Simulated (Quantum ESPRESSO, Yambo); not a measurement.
# Quasiparticle gap of SrI2 (1T monolayer) in Yambo, part 2 of 3

Wanted: ground state, empty states, screening and self-energy for SrI2 (1T monolayer).

Quantum ESPRESSO 7.5 and Yambo 5.3.0; PBE and many-body steps on it, plane waves. Known limits of the many-body steps: not at the basis limit; no spin-orbit coupling.

So far. Step 2 (Ground state): The gap is indirect, with the least direct gap 0.17 eV higher. Step 3 (Bands along the symmetry lines): The gap is 4.355 eV, −0.016 eV from the run before at this level.

**4. Empty states on the mesh, 6×6×1 mesh, 110 bands**

Level of this step: DFT, PBE, plane waves, norm-conserving pseudopotentials (Quantum ESPRESSO).

The sums over transitions need many empty states on a uniform mesh; this step solves for them.

Contents of pw.in:

```
&control
  calculation = 'nscf'
  prefix = 'x'
  outdir = 'o'
  pseudo_dir = 'pseudo'
/
&system
  ibrav = 0
  nat = 3
  ntyp = 2
  ecutwfc = 76.0
  nbnd = 110
  force_symmorphic = .true.
/
&electrons
  conv_thr = 1e-9
  electron_maxstep = 80
  diago_full_acc = .true.
  diago_thr_init = 5e-6
/
ATOMIC_SPECIES
  Sr 87.62 Sr.upf
  I 126.9 I.upf
CELL_PARAMETERS angstrom
  4.8309600415 0.0000000001 0.0000000000
  -2.4154800209 4.1837341205 0.0000000000
  0.0000000000 0.0000000000 17.0000000000
ATOMIC_POSITIONS crystal
  Sr 0.0000000000 0.0000000000 0.5000000000
  I 0.3333333333 0.6666666667 0.6055502294
  I 0.6666666667 0.3333333333 0.3944497706
K_POINTS automatic
  6 6 1 0 0 0
```

The run is started by

```bash
$ OMP_NUM_THREADS=1 mpirun -n 4 pw.x -nk 4 -in pw.in > pw.out
```

What it wrote:

```text
[banner, memory and clock lines left out]
Program PWSCF v.7.5 starts

     Atomic positions and unit cell read from directory:
     o/x.save/

     Message from routine setup:
     using ibrav=0 with symmetry is DISCOURAGED, use correct ibrav instead

     G-vector sticks info

     bravais-lattice index     =            0
     lattice parameter (alat)  =       9.1292  a.u.
     unit-cell volume          =    2318.6919 (a.u.)^3
     number of atoms/cell      =            3
     number of atomic types    =            2
     number of electrons       =        60.00
     number of Kohn-Sham states=          110
     kinetic-energy cutoff     =      76.0000  Ry
     charge density cutoff     =     304.0000  Ry
     Exchange-correlation= PBE
                           (   1   4   3   4   0   0   0)

     celldm(1)=   9.129191  celldm(2)=   0.000000  celldm(3)=   0.000000
     celldm(4)=   0.000000  celldm(5)=   0.000000  celldm(6)=   0.000000

     crystal axes: (cart. coord. in units of alat)
               a(1) = (   1.000000   0.000000   0.000000 )
               a(2) = (  -0.500000   0.866025   0.000000 )
               a(3) = (   0.000000   0.000000   3.518969 )

     reciprocal axes: (cart. coord. in units 2 pi/alat)
               b(1) = (  1.000000  0.577350 -0.000000 )
               b(2) = ( -0.000000  1.154701  0.000000 )
               b(3) = (  0.000000 -0.000000  0.284174 )
     Pseudo is Norm-conserving + core correction, Zval = 10.0
     Generated using ONCVPSP code by D. R. Hamann
     Using radial grid of 1834 points,  6 beta functions with:
     Pseudo is Norm-conserving + core correction, Zval = 25.0
     Generated using ONCVPSP code by D. R. Hamann
     Using radial grid of 1188 points,  8 beta functions with:
     Sr               10.00    87.62000     Sr( 1.00)
     I                25.00   126.90000     I ( 1.00)

     12 Sym. Ops., with inversion, found

   Cartesian axes

     site n.     atom                  positions (alat units)
         1        Sr     tau(   1) = (   0.0000000   0.0000000   1.7594846  )
         2        I      tau(   2) = (  -0.0000000   0.5773503   2.1309127  )
         3        I      tau(   3) = (   0.5000000   0.2886751   1.3880566  )

     number of k points=     7
                       cart. coord. in units 2pi/alat
        k(    1) = (   0.0000000   0.0000000   0.0000000), wk =   0.0555556
        k(    2) = (  -0.0000000   0.1924501   0.0000000), wk =   0.3333333
        k(    3) = (  -0.0000000   0.3849002   0.0000000), wk =   0.3333333
        k(    4) = (   0.0000000  -0.5773503   0.0000000), wk =   0.1666667
        k(    5) = (   0.1666667   0.2886751   0.0000000), wk =   0.3333333
        k(    6) = (   0.1666667   0.4811252   0.0000000), wk =   0.6666667
        k(    7) = (   0.3333333   0.5773503   0.0000000), wk =   0.1111111

     Dense  grid:   207593 G-vectors     FFT dimensions: (  54,  54, 180)

     The potential is recalculated from file :
     o/x.save/charge-density

     Starting wfcs are   31 randomized atomic wfcs +   79 random wfcs

     Band Structure Calculation

     End of band structure calculation

          k = 0.0000 0.0000 0.0000 ( 26021 PWs)   bands (ev):

  -176.1014-176.1013-122.9623-122.9623-122.9623-122.9623-122.9545-122.9544
   -45.3644 -45.3644 -45.3638 -45.3638 -45.3591 -45.3551 -45.3551 -45.3550
   -45.3550 -45.3475 -36.3449 -18.3924 -18.3190 -18.3190 -13.2525 -12.9761
    -3.9554  -3.1720  -3.1720  -2.6611  -2.5500  -2.5500   1.9863   2.6253
[...]
20.6418  20.6418  21.0619  21.0998  21.1000  21.1797

          k =-0.0000 0.1925 0.0000 ( 25962 PWs)   bands (ev):

  -176.1013-176.1013-122.9623-122.9623-122.9623-122.9623-122.9544-122.9544
[...]
20.3093  20.9730  21.0261  21.2445  21.5881  21.8655

          k =-0.0000 0.3849 0.0000 ( 25944 PWs)   bands (ev):

  -176.1013-176.1013-122.9623-122.9623-122.9623-122.9622-122.9544-122.9544
[...]
18.1825  18.3802  18.6386  18.6508  18.8230  18.8693  19.0379  19.1397
    19.4268  19.5431  19.6415  19.7965  19.9517  20.1534  20.3078  20.5795
    20.6967  20.9103  21.0002  21.1447  21.2199  21.5020

          k = 0.0000-0.5774 0.0000 ( 25966 PWs)   bands (ev):

     [... further k-points ...]

     highest occupied, lowest unoccupied level (ev):    -2.5500    1.8046

     XML data file, pseudopotentials, collected wavefunctions
```

The job ended after 90 s (4 MPI ranks of Arm Neoverse V1, shared host; peak memory 1.5 GiB; 6 min of CPU time).

This step gave:

- gap: 4.355 eV
- k of the valence top: 0, 0, 0
- k of the conduction bottom: 0, -0.5, 0
- least direct gap: 4.536 eV
- k points computed: 7
- lowest point of the top converged band, above the valence top: 23.73 eV

On this mesh the gap is 4.355 eV.

**5. Conversion and set-up**

This step: Yambo 5.3.0; conversion and set-up on PBE, plane waves, norm-conserving pseudopotentials.

The states are converted to the many-body program's format and the q mesh is built.

The run is started by

```bash
$ (cd o/x.save; p2y > p2y.log; mv SAVE ../..); yambo > setup.log
```

What it wrote:

```text
 Yambo, version 5.3.0

 [02] CORE Variables Setup
 =========================

  [02.01] Unit cells
  ==================

  Cell kind             :  HCP
  Atoms in the cell     :  Sr  I
  number of Sr atoms    :  1
  number of I  atoms    :  2

  List of atomic masses
  Mass of Sr    :  87.62000
  Mass of I     :  126.9000

  List of atomic coordinates    : [cc]
  Sr1       :   0.00000   0.00000  16.06267  order 1
  I1       : -0.64543E-09   5.2707       19.454      order 2
  I2       :   4.56460   2.63537  12.67183  order 3

  Alat factors          :   9.12919   7.90611  32.12534 [a.u.]
  Direct lattice volume :   2318.69    [a.u.]
  Direct lattice vectors:  A[ 1 ]  A[ 2 ]  A[ 3 ]
   A[ 1 ]:   1.0000      0.23902E-10   0.0000      [iru]
    9.1292      0.18897E-09   0.0000      [cc]
   A[ 2 ]: -0.500000  1.000000  0.000000  [iru]
  -4.564596  7.906112  0.000000  [cc]
   A[ 3 ]:  0.000000  0.000000  1.000000  [iru]
    0.00000   0.00000  32.12534  [cc]

  Recip. lattice volume :  0.106979 [a.u.]
  Recip. lattice vectors:  B[ 1 ]  B[ 2 ]  B[ 3 ]
   B[ 1 ]:  1.000000  0.500000  0.000000  [iku]
   0.688252  0.397363 -0.000000  [cc]
   B[ 2 ]: -0.23902E-10   1.0000       0.0000      [iku]
  -0.16451E-10  0.79473       0.0000      [cc]
   B[ 3 ]:  0.000000  0.000000  1.000000  [iku]
   0.000000 -0.000000  0.195583  [cc]

  [02.02] Symmetries
  ==================

  Inversion symmetry    : yes
  Spatial inversion     : yes
  Inversion index       :   7
  K-space Time-reversal : no
  Magnetic symmetries   : no
  Group table correct   : yes
  Symmetries units      :  [cc]

   [S  1]:   1.0000      0.36847E-27   0.0000     -0.89727E-16   1.0000       0.0000       0.0000       0.0000       1.0000
   [S  2]:   1.0000      0.41400E-10   0.0000      0.71706E-10  -1.0000       0.0000       0.0000       0.0000      -1.0000
   [S  3]: -0.500000  0.866025  0.000000 -0.866025 -0.500000  0.000000  0.000000  0.000000  1.000000
[...]
[S 11]:  0.500000  0.866025  0.000000  0.866025 -0.500000  0.000000  0.000000  0.000000  1.000000
   [S 12]:  0.500000 -0.866025  0.000000 -0.866025 -0.500000  0.000000  0.000000  0.000000  1.000000

  [02.03] Reciprocal space
  ========================

  nG shells         :   8862
  nG charge         :  207593
  nG WFs            :  30037
  nC WFs            :  26021
  G-vecs. in first 80 shells:  [ Number ]
     1    3    5    7    9   15   27   39   41
    53   65   67   79   81   87   99  111  123
   135  137  149  161  167  179  191  203  215
[...]
803   815   827   839   851   863   875   887
  ...
  Shell energy in first 80 shells:  [ mHa ]
[...]
2899.11      2918.65      3014.28      3070.00      3147.75      3148.17      3175.82      3232.37      3261.68
    3320.31      3434.65      3530.70      3548.16      3577.48      3701.59      3748.78      3759.80      3779.34
[...]
K/Q-points units:
  rlu = crystal or reduced units; cc = cartesian coordinates; iku = interal k-units

  K [1]          [rlu]:  0.000000  0.000000  0.000000
         WF components:  26021
  K [2]          [rlu]: -0.26004E-27  0.16667       0.0000
         WF components:  25962
  K [3]          [rlu]: -0.52009E-27  0.33333       0.0000
         WF components:  25944
  K [4]          [rlu]: -0.54647E-28 -0.50000       0.0000
         WF components:  25966
  K [5]          [rlu]:  0.166667  0.166667  0.000000
         WF components:  25949
  K [6]          [rlu]:  0.166667  0.333333  0.000000
         WF components:  25903
  K [7]          [rlu]:  0.333333  0.333333  0.000000
         WF components:  25872

  [02.05] Energies & Occupations
  ==============================

  [X] === General ===
  [X] Electronic Temperature                        :  0.000000  0.000000 [eV K]
  [X] Bosonic    Temperature                        :  0.000000  0.000000 [eV K]
  [X] Finite Temperature mode                       : no
  [X] El. density                                   :  0.17462E+24 [cm-3]
  [X] Fermi Level                                   : -2.550010 [eV]

  [X] === Gaps and Widths ===
  [X] Conduction Band Min                           :  4.354637 [eV]
  [X] Valence Band Max                              :  0.000000 [eV]
  [X] Filled Bands                                  :  30
  [X] Empty Bands                                   :   31  110
  [X] Direct Gap                                    :  4.536348 [eV]
  [X] Direct Gap localized at k                     :  1
  [X] Indirect Gap                                  :  4.354637 [eV]
  [X] Indirect Gap between kpts                     :   1   4
  [X] Last valence band width                       :  0.437953 [eV]
  [X] 1st conduction band width                     :  1.083391 [eV]

  E @ K [1]:  [eV]
  -173.5513 -173.5513 -120.4123 -120.4123 -120.4123 -120.4123 -120.4044 -120.4044
[...]
occ @ K [1]
[...]
E @ K [2]:  [eV]
[...]
occ @ K [2]
[...]
E @ K [3]:  [eV]
[...]
occ @ K [3]
[...]
E @ K [4]:  [eV]
[...]
occ @ K [4]
[...]
E @ K [5]:  [eV]
[...]
occ @ K [5]
[...]
E @ K [6]:  [eV]
[...]
occ @ K [6]
[...]
E @ K [7]:  [eV]
[...]
occ @ K [7]
[...]
0.000000  0.000000  0.000000  0.000000  0.000000  0.000000  0.000000  0.000000
   0.000000  0.000000  0.000000  0.000000  0.000000  0.000000  0.000000  0.000000

 [03] Transferred momenta grid and indexing
 ==========================================

 IBZ Q-points                                      :   7
 BZ  Q-points                                      :   36

 K/Q-points units:
 rlu = crystal or reduced units; cc = cartesian coordinates; iku = interal k-units

 Q [1]          [rlu]:  0.000000  0.000000  0.000000
 Q [2]          [rlu]: -0.17268E-16  0.16667       0.0000
 Q [3]          [rlu]: -0.34536E-16  0.33333       0.0000
 Q [4]          [rlu]:  0.51804E-16 -0.50000       0.0000
 Q [5]          [rlu]:  0.166667  0.166667  0.000000
 Q [6]          [rlu]:  0.166667  0.333333  0.000000
 Q [7]          [rlu]:  0.333333  0.333333  0.000000

  [03.01] X indexes
  =================

   [03.01.01] Sigma indexes
   ========================

 [06] Game Over & Game summary
```

(Continued in part 3 of 3.)

[Paths, hosts, dates, memory and timing lines, banners, echoed tables and standing remarks are left out of the program output.]

[Logs are printed without paths, hosts, clocks, repeated set-up lines and the standing remarks that a program may print on its own settings, such as how far it seeks lower states.]

[Runs of the session that timed out or met a known fault of the program may be left out.]

[Hosts, paths, dates, database ids (printed as entryN), source tags and the programs' standing remarks are cut or masked in the printed files.]
